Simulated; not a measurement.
## 2H-WSSe bilayer, 2H (AA'): gap against displacement field D/eps0, fitted and tested on a withheld row

System: 2H-WSSe bilayer, 2H (AA'), 2 Se, 2 W and 2 S in the cell. Cell as run: a = 3.218, b = 3.218, c = 49.801 Å, angles 90.0, 90.0, 120.0°, 6 atoms. From the study “The 2H-WSSe bilayer (2H stacking) between two gates”.

Method: plane-wave DFT, PBE-D3(BJ), built-in PAW; response to a displacement field between two gates. The program's warnings: xc potential rough in thin density. Spin-orbit coupling is left out, which matters for the bands of elements this heavy.

The smaller of the gaps on the path and on the k-mesh, counted as 0 under 0.03 eV.

The table, with one value held back:

| displacement field D/eps0 (V/nm) | gap (eV) |
| --- | --- |
| -1.8095 | 1.1161 |
| 0 | ? |
| 0.90476 | 0.9510 |
| 1.8095 | 0.8880 |
| 2.7143 | 0.8222 |
| 3.619 | 0.7542 |

Q: Choose a law, fit it, and give the withheld gap (displacement field D/eps0 = 0 V/nm).

**Law.** A field shifts band edges to first order where they sit on different layers and to second order through mixing, so the gap is fitted as a parabola in the field. In symbols, E_g = c0 + c1 D + c2 D², with gap in eV.

**Fit.** Least squares on 5 rows gives c0 = 1.0091, c1 = -0.062971 and c2 = -0.0020913.

```
displacement field D/eps0 (V/nm)  computed      fit  computed − fit
                         -1.8095    1.1161  1.11620        -0.00010
                         0.90476    0.9510  0.95041         0.00059
                          1.8095    0.8880  0.88831        -0.00031
                          2.7143    0.8222  0.82277        -0.00057
                           3.619    0.7542  0.75382         0.00038
```

The linear term is -0.063 eV per V/nm and the quadratic one -0.00209 eV per (V/nm)².

**Prediction.** At displacement field D/eps0 = 0 V/nm the law predicts 1.00910 eV. The computed value is 1.0106 eV, 0.00150 above the prediction (0.1 % of it). The row lies between fitted rows, so this is an interpolation. The miss is 3.5 times the rms residual of the fit, 0.00043.

Wall times in the study that this comes from, which may hold more runs than are used here (PBE-D3(BJ), WSeS, 6 atoms, k-mesh 24×24×1, cutoff 420 eV), all on 4 threads of Arm Neoverse V1, shared host:

| run | runs | wall time |
| --- | --- | --- |
| SCF, bands and DOS | 3 | 75 to 81 s each |
| SCF and bands | 3 | 80 to 85 s each |

[Logs are printed without paths, hosts, clocks, repeated set-up lines and the standing remarks that a program may print on its own settings, such as how far it seeks lower states.]

[Hosts, paths, dates, database ids (printed as entryN), source tags and the programs' standing remarks are cut or masked in the printed files.]

[Maps of the electrostatic potential energy from the program leave out the sawtooth potential of an applied field or a dipole correction, so their vacuum need not be flat; planar profiles and work functions include it.]
